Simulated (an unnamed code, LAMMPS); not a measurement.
# A frame of liquid K2Si2O5 from 1350 K, run at 400 K (126 atoms): a short ab initio trajectory, part 2 of 3

Aim: follow a frame of liquid K2Si2O5 from 1350 K, run at 400 K (126 atoms) for a short time with forces from DFT, then look at structure and electrons in the last frame.

unnamed code; Kohn-Sham DFT, PBE, PAW (set soft_2), plane waves.

The cell: 28 K, 70 O and 28 Si. The network of bonds at the start is that of the classical potential that made the cell. The cell was made at 1350 K but the dynamics is set to 400 K: the trajectory isn't one at 1350 K. Sampling is at Γ alone, for a cell whose shortest periodic width is 13 Å.

So far. Step 3 (Single point at the start): The r.m.s. force component of 2.6 eV/Å sets the starting point.

### Step 4. Dynamics started at 400 K

A Langevin thermostat couples each atom to a heat bath, at the price of damped dynamics. The time step is 1.0 fs.

Contents of input.yaml:

```yaml
crystal:
  lattice:
    - [13.1792, 0.0, 0.0]
    - [0.0, 13.1792, 0.0]
    - [0.0, 0.0, 13.1792]
  atoms:
    [... the 126 atom lines of step 3 ...]
kpoints:
  mp_grid: { grid: [1, 1, 1] }
hamiltonian:
  xc: pbe
scf:
  occupations: { method: fermi_dirac, width: 0.116 }
output:
  forces: true
md:
  timestep: 1.0
  n_steps: 100
  ensemble: nvt_langevin
  temperature: 400
  initial_velocities: maxwell_boltzmann
  seed: 7870
```

Started as:

```console
> dft run input.yaml --threads 4 --pin off --max-ram 8192MiB --backend cpu --events-out ev --progress --plain --runs-dir out
```

Numbers of over 12 decimals in the logs are rounded to 6 here.

Output:

```text
Warning: md: disabling space-group detection — thermal motion breaks the input geometry's symmetry, so no spatial operation reduces the k-mesh or symmetrises the density; time reversal is kept, so that k and −k are solved as one point where they differ and the mesh holds both, and exact exchange and, on two spinor components, a DFT+U term hold to it where the run has them: [...]
[...]
Crystal: 126 atoms, lattice volume = 2289.113 Å³
Basis set: ecut = 420 eV, 44713 PW (Γ), exchange–correlation on 180×180×180 points (8 copies of the dense FFT grid, shifted against one another)
Bands: 522, of which v1, the nominal top of the filled ones, is band 392 counted from 1 (391 counted from 0)
Symmetry: 1 space group operations
k-points: 1
[...]
SCF iter   1: F=—  HF=-100677.602765 eV  |F-HF|=—  |Δ(HF+E_count)|=         —  Δρ=2.88e-3  dr2=4.81e-1  ethr=1.77e-3  ⟨swp⟩=7.0  Hψ=2412  notcnv=0  defer=87
[...]
SCF iter  12: F=-100677.510929 eV  HF=-100677.510929 eV  |F-HF|=2.91e-10  |Δ(HF+E_count)|=   2.28e-8  Δρ=1.11e-6  dr2=2.70e-8  ethr=1.28e-11  ⟨swp⟩=4.0  Hψ=1486  notcnv=0
SCF 1 converged in 12 iterations: F = -100677.510929 eV  dr2 = 2.70e-8
[...]
md step     0: t =     0.00 fs  T =   396.8 K  F+E_penalty+E_count = -100677.51092884 eV  E_kin = 6.463000 eV  (12 SCF iters)
[...]
md step     1: t =     1.00 fs  T =   447.6 K  F+E_penalty+E_count = -100678.15768658 eV  E_kin = 7.289467 eV  (9 SCF iters)
[...]
md step     2: t =     2.00 fs  T =   552.4 K  F+E_penalty+E_count = -100679.71358748 eV  E_kin = 8.996251 eV  (9 SCF iters)
md step     3: t =     3.00 fs  T =   684.4 K  F+E_penalty+E_count = -100681.92417807 eV  E_kin = 11.146379 eV  (9 SCF iters)
md step     4: t =     4.00 fs  T =   815.1 K  F+E_penalty+E_count = -100684.41293639 eV  E_kin = 13.275191 eV  (10 SCF iters)
md step     5: t =     5.00 fs  T =   957.5 K  F+E_penalty+E_count = -100686.80804174 eV  E_kin = 15.594746 eV  (6 SCF iters)
md step     6: t =     6.00 fs  T =  1059.7 K  F+E_penalty+E_count = -100688.84276443 eV  E_kin = 17.259441 eV  (6 SCF iters)
md step     7: t =     7.00 fs  T =  1137.5 K  F+E_penalty+E_count = -100690.36455062 eV  E_kin = 18.526096 eV  (6 SCF iters)
md step     8: t =     8.00 fs  T =  1180.8 K  F+E_penalty+E_count = -100691.33354642 eV  E_kin = 19.231601 eV  (7 SCF iters)
md step     9: t =     9.00 fs  T =  1180.3 K  F+E_penalty+E_count = -100691.78317888 eV  E_kin = 19.222958 eV  (6 SCF iters)
md step    10: t =    10.00 fs  T =  1185.4 K  F+E_penalty+E_count = -100691.81828826 eV  E_kin = 19.305819 eV  (10 SCF iters)
md step    11: t =    11.00 fs  T =  1158.4 K  F+E_penalty+E_count = -100691.55984446 eV  E_kin = 18.866745 eV  (6 SCF iters)
md step    12: t =    12.00 fs  T =  1114.5 K  F+E_penalty+E_count = -100691.14753736 eV  E_kin = 18.152370 eV  (6 SCF iters)
md step    13: t =    13.00 fs  T =  1070.2 K  F+E_penalty+E_count = -100690.69413939 eV  E_kin = 17.430378 eV  (6 SCF iters)
md step    14: t =    14.00 fs  T =  1035.9 K  F+E_penalty+E_count = -100690.26239244 eV  E_kin = 16.870889 eV  (6 SCF iters)
md step    15: t =    15.00 fs  T =  1007.7 K  F+E_penalty+E_count = -100689.94450991 eV  E_kin = 16.411549 eV  (7 SCF iters)
md step    16: t =    16.00 fs  T =   989.0 K  F+E_penalty+E_count = -100689.78788075 eV  E_kin = 16.107438 eV  (6 SCF iters)
md step    17: t =    17.00 fs  T =   970.4 K  F+E_penalty+E_count = -100689.80238085 eV  E_kin = 15.803899 eV  (6 SCF iters)
md step    18: t =    18.00 fs  T =   961.4 K  F+E_penalty+E_count = -100689.97741620 eV  E_kin = 15.657676 eV  (6 SCF iters)
md step    19: t =    19.00 fs  T =   966.9 K  F+E_penalty+E_count = -100690.26830303 eV  E_kin = 15.747199 eV  (6 SCF iters)
md step    20: t =    20.00 fs  T =   980.2 K  F+E_penalty+E_count = -100690.63133271 eV  E_kin = 15.963701 eV  (10 SCF iters)
md step    21: t =    21.00 fs  T =   990.8 K  F+E_penalty+E_count = -100690.99475001 eV  E_kin = 16.136233 eV  (6 SCF iters)
md step    22: t =    22.00 fs  T =   998.4 K  F+E_penalty+E_count = -100691.30769549 eV  E_kin = 16.260848 eV  (6 SCF iters)
md step    23: t =    23.00 fs  T =  1000.1 K  F+E_penalty+E_count = -100691.56182117 eV  E_kin = 16.287848 eV  (6 SCF iters)
[...]
md step    93: t =    93.00 fs  T =   713.7 K  F+E_penalty+E_count = -100697.91602673 eV  E_kin = 11.623049 eV  (6 SCF iters)
md step    94: t =    94.00 fs  T =   713.8 K  F+E_penalty+E_count = -100698.04691919 eV  E_kin = 11.625834 eV  (6 SCF iters)
md step    95: t =    95.00 fs  T =   733.7 K  F+E_penalty+E_count = -100698.21951038 eV  E_kin = 11.949583 eV  (6 SCF iters)
md step    96: t =    96.00 fs  T =   743.6 K  F+E_penalty+E_count = -100698.40703227 eV  E_kin = 12.110767 eV  (6 SCF iters)
md step    97: t =    97.00 fs  T =   757.6 K  F+E_penalty+E_count = -100698.59748178 eV  E_kin = 12.339442 eV  (6 SCF iters)
md step    98: t =    98.00 fs  T =   768.5 K  F+E_penalty+E_count = -100698.77575569 eV  E_kin = 12.516486 eV  (6 SCF iters)
md step    99: t =    99.00 fs  T =   773.3 K  F+E_penalty+E_count = -100698.95183161 eV  E_kin = 12.594959 eV  (6 SCF iters)
[...]
md step   100: t =   100.00 fs  T =   782.0 K  F+E_penalty+E_count = -100699.12390111 eV  E_kin = 12.735940 eV  (9 SCF iters)
SCF converged after 9 iterations
Free energy (F): -100699.123901 eV
[...]
Internal energy: -100699.120620 eV  (E = F + TS)
E sigma→0 (E₀):  -100699.122261 eV
Entropy (-TS):   -0.003281 eV (-0.026 meV/atom)
Fermi energy:    4.868085 eV
[...]
--- Forces (eV/Å), atoms counted from 1 ---
  atom   1  K      0.84508332     0.47443410     0.16907623
  atom   2  K      0.15225300     0.14892401    -0.53922449
  atom   3  K      0.42047438    -0.48376829     0.23645336
  atom   4  K     -0.46250328    -0.04324043    -0.39319581
  atom   5  K     -0.15411038    -0.01330205    -0.76583140
  atom   6  K     -0.27183175     0.39536496     0.48855728
  atom   7  K     -0.51093388    -0.36381732     0.04099434
  atom   8  K     -0.45725787     0.07522590    -0.44602810
  atom   9  K     -0.19587756    -0.45489782    -0.57712828
  atom  10  K     -0.08760148    -0.23644213     0.62718374
  atom  11  K     -0.35845500     0.37449369    -0.38123549
  atom  12  K      0.42864223    -0.22400070    -0.13085215
  atom  13  K      0.70790305    -0.24641114     0.07122700
  atom  14  K     -0.57784362     0.43584467     0.05184185
[...]
atom 125  Si     1.32004470     0.81768288    -1.45422165
  atom 126  Si    -1.44012606     1.17463379    -1.18688894
  max |Σ_I F_I| component: 6.01e-5 eV/Å
--- MD trajectory: 100 steps, t = 0.0 → 100.0 fs ---
  final state: T = 782.0 K   F+E_penalty+E_count = -100699.12390111 eV   E_kin = 12.735940 eV
```

The job ended after 36 min (4 threads of Arm Neoverse V2, shared host; peak memory 3.5 GiB; 2.3 h of CPU time).

The program notes that it switched symmetry off.

Rows from the run:

```
time (fs)  T (K)  potential (meV/atom)
      0.0    397                   0.0
      7.0   1137                -102.0
     13.0   1070                -104.6
     20.0    980                -104.1
     27.0    979                -116.0
     33.0    923                -113.0
     40.0   1068                -142.9
     47.0    974                -144.8
     53.0    924                -144.3
     60.0    958                -154.6
     67.0    945                -160.5
     73.0    915                -162.2
     80.0    868                -164.1
     87.0    823                -165.5
     93.0    714                -161.9
    100.0    782                -171.5
```

Mean square displacement from the first frame to the last: K 0.29 Å², O 0.24 Å², Si 0.12 Å².

The mean square displacement by time lag:

```
time lag (fs)   K (Å²)   O (Å²)  Si (Å²)
          1.0   4.7e-5   1.5e-4   9.4e-5
          3.0   4.3e-4  0.00132   8.4e-4
          5.0  0.00118  0.00361  0.00229
          7.0  0.00231  0.00691  0.00437
          9.0  0.00382   0.0111  0.00694
         11.0  0.00569   0.0158  0.00986
         13.0  0.00793   0.0211   0.0130
         15.0   0.0105   0.0267   0.0161
         17.0   0.0135   0.0324   0.0191
         19.0   0.0168   0.0381   0.0219
         21.0   0.0205   0.0439   0.0245
         23.0   0.0245   0.0496   0.0267
         25.0   0.0288   0.0553   0.0287
         27.0   0.0335   0.0609   0.0304
         29.0   0.0384   0.0666   0.0319
         31.0   0.0437   0.0725   0.0333
         33.0   0.0493   0.0784   0.0346
         35.0   0.0552   0.0845   0.0359
         37.0   0.0613   0.0907   0.0373
         39.0   0.0677   0.0971   0.0388
         41.0   0.0744    0.104   0.0404
         43.0   0.0812    0.110   0.0420
         45.0   0.0883    0.117   0.0437
         47.0   0.0956    0.123   0.0454
         50.0    0.107    0.132   0.0480
```

Over the second half of 100 fs the temperature averages 872 K, falling from about 938 to 746 K (means over the first and last quarter of that half). From first frame to last K has the largest mean square displacement, 0.29 Å² at the end; the farthest move is 1.10 Å. The mean temperature of 872 K lies well off the 400 K of the input, so the thermostat hasn't yet brought the run to equilibrium. The count of bonds goes from 210 in the first frame to 213 in the last, by one set of cutoffs: 22 pairs passed out of them and 25 came within. The run spans 0.10 ps, too short for its means to be equilibrium values.

### Step 5. Structure statistics late in the run

The g(r) is a mean over the second half; what follows it is taken at the last frame.

Bonds before and after, by the cutoffs listed below:

```
pair  bonds before  bonds after  mean before (Å)  mean after (Å)  spread before (Å)  spread after (Å)
 O-K            98          101            2.761           2.724              0.215             0.201
O-Si           112          112            1.625           1.664              0.104             0.073
```

Density 2.18 g/cm³, 18.17 Å³ an atom.

Mean of 14 frames. Pair distribution functions g(r), in bins of 0.2 Å:

```
r (Å)  total   O-O   O-K   O-Si   K-K  K-Si  Si-Si
 1.40   0.04  0.00  0.00   0.15  0.00  0.00   0.00
 1.60   3.44  0.00  0.00  13.90  0.00  0.00   0.00
 1.80   1.20  0.00  0.00   4.87  0.00  0.00   0.00
 2.00   0.02  0.00  0.01   0.05  0.00  0.00   0.00
 2.20   0.04  0.00  0.17   0.00  0.00  0.00   0.00
 2.40   0.37  0.50  0.88   0.00  0.00  0.00   0.00
 2.60   1.75  3.99  2.11   0.00  0.00  0.00   0.00
 2.80   1.66  3.73  2.01   0.00  0.00  0.12   0.08
 3.00   0.64  0.50  1.15   0.06  0.36  0.59   2.26
 3.20   0.93  0.28  1.18   0.18  1.80  1.43   5.71
 3.40   0.88  0.45  1.02   0.44  0.81  2.67   1.59
 3.60   1.05  0.77  0.88   1.23  1.55  2.17   0.01
 3.80   1.06  0.63  0.91   1.58  1.96  1.52   0.00
 4.00   1.07  0.65  0.98   1.86  1.03  1.14   0.04
 4.20   1.08  0.70  0.64   2.05  0.68  1.51   0.44
 4.40   1.03  1.04  0.75   1.36  1.33  0.75   0.95
 4.60   0.89  1.09  0.84   0.64  1.18  0.64   1.30
 4.80   1.02  1.12  1.28   0.75  1.25  0.74   0.76
 5.00   1.08  1.34  1.18   0.65  1.68  0.61   1.36
 5.20   1.10  1.51  1.01   0.80  0.77  0.53   1.88
 5.40   1.03  1.25  1.01   0.84  0.74  0.66   1.62
 5.60   0.85  0.80  0.94   0.87  0.78  0.74   1.00
 5.80   0.88  0.82  0.92   0.96  1.03  0.92   0.49
 6.00   0.95  0.76  0.91   1.23  1.16  0.94   0.80
 6.20   0.98  0.89  1.02   1.04  1.01  1.18   0.64
 6.40   0.98  0.91  0.97   1.10  0.70  1.34   0.53
```

Bonds by pair of elements; cutoffs follow the first minimum of g(r), held within bounds set by covalent radii, and pairs that aren't listed don't count as bonded:

```
pair A-B  cutoff (Å)  bonds  mean length (Å)  spread (Å)  shortest (Å)  B about A  A about B
     O-K        3.15    101             2.72       0.201          2.24       1.44       3.61
    O-Si        2.16    112             1.66       0.073          1.47        1.6          4
```

How many atoms have how many bonded neighbours:

```
element  mean  1   2   3   4  5  6
      K  3.61  1   2  11   9  3  2
      O  3.04  0  16  37  15  2  0
     Si     4  0   0   0  28  0  0
```

Bond angles, per cent of each kind in bins of 5°:

```
angle (°)  O-Si-O  O-K-O  K-O-Si  K-O-K  Si-O-Si
    50–55     0.0    2.7     0.0    0.0      0.0
    55–60     0.0   14.8     0.0    0.0      0.0
    60–65     0.0    3.4     0.0    0.0      0.0
    65–70     0.0    0.0     0.0    1.6      0.0
    70–75     0.0    1.3     0.8   12.9      0.0
    75–80     0.0    6.7     5.3    4.8      0.0
    80–85     0.0    8.1     4.5    8.1      0.0
    85–90     0.0    7.4     7.5    6.5      0.0
    90–95     3.0    2.0    11.3    6.5      0.0
   95–100    11.9    5.4    12.8    4.8      0.0
  100–105    18.5    5.4     9.0    6.5      0.0
  105–110    20.2    6.7     6.0    4.8      0.0
  110–115    21.4    5.4    12.8    8.1      0.0
  115–120    16.7    5.4     7.5    9.7      2.4
  120–125     5.9    2.7     8.3    3.2      7.1
  125–130     1.8    3.4     1.5    9.7      9.5
  130–135     0.6    2.7     1.5    3.2      7.1
  135–140     0.0    2.0     3.0    1.6     11.9
  140–145     0.0    4.7     3.0    1.6     11.9
  145–150     0.0    2.0     0.0    3.2     11.9
  150–155     0.0    2.0     0.8    1.6     19.0
  155–160     0.0    2.7     1.5    0.0      4.8
  160–165     0.0    1.3     1.5    1.6      9.5
  165–170     0.0    1.3     0.8    0.0      0.0
  170–175     0.0    0.7     0.8    0.0      2.4
  175–180     0.0    0.0     0.0    0.0      2.4
```

Bond angles (no mean is given where the spread exceeds 20°):

```
  angle  count  mean (°)  spread (°)
 O-Si-O    168       109         7.7
  O-K-O    149         -           -
 K-O-Si    133         -           -
  K-O-K     62         -           -
Si-O-Si     42       145        13.7
```

Oxygen atoms by the number of network formers (Si, P, Ge, B, Al, As, Ga) bound to them:

```
network formers bound to O  O atoms  per cent
                         0        0         0
                         1       28        40
                         2       42        60
```

Network units: each former by its oxygen neighbours and how many of them bridge to another former:

```
former  O neighbours  bridging O  atoms
    Si             4           2      7
    Si             4           3     14
    Si             4           4      7
```

Bond length by coordination (bonds to H left out):

```
element  coordination  atoms  mean bond length (Å)
      K             1      1                  2.37
      K             2      2                  2.65
      K             3     11                  2.73
      K             4      9                  2.73
      K             5      3                  2.69
      K             6      2                  2.78
      O             2     16                  1.70
      O             3     37                  2.13
      O             4     15                  2.41
      O             5      2                  2.60
```

Rings of the network by King's shortest-path rule, up to 12 atoms, one path for each pair of neighbours; H, halogens, alkali and alkaline-earth atoms are left out, and the last column divides by all other atoms, bonded or not:

```
ring size (atoms)  rings  per network atom
                8      1              0.01
               10      7             0.071
               12      8             0.082
```

For some of the pairs, g(r) has its first main peak near 2.7 Å (O-O), 2.7 Å (O-K), 1.6 Å (O-Si), 3.4 Å (K-Si) and 3.2 Å (Si-Si). By these cutoffs 39 % of K atoms have 3, 53 % of O atoms have 3 and all Si atoms have 4 bonded neighbours. The O-Si-O angle averages 109° with a spread of 8°. 60 % of the oxygens bridge two formers (Si) and 40 % are non-bridging. The commonest Si unit has 4 oxygens, 3 of them shared with other formers (14 of 28 atoms). Rings of 12 atoms are the most common (50 % of those counted); sizes run from 8 to 12, where the search stops.

(Part 2 of 3 ends here.)

[Logs are printed without paths, hosts, clocks, repeated set-up lines and the standing remarks that a program may print on its own settings, such as how far it seeks lower states.]

[Hosts, paths, dates, database ids (printed as entryN), source tags and the programs' standing remarks are cut or masked in the printed files.]
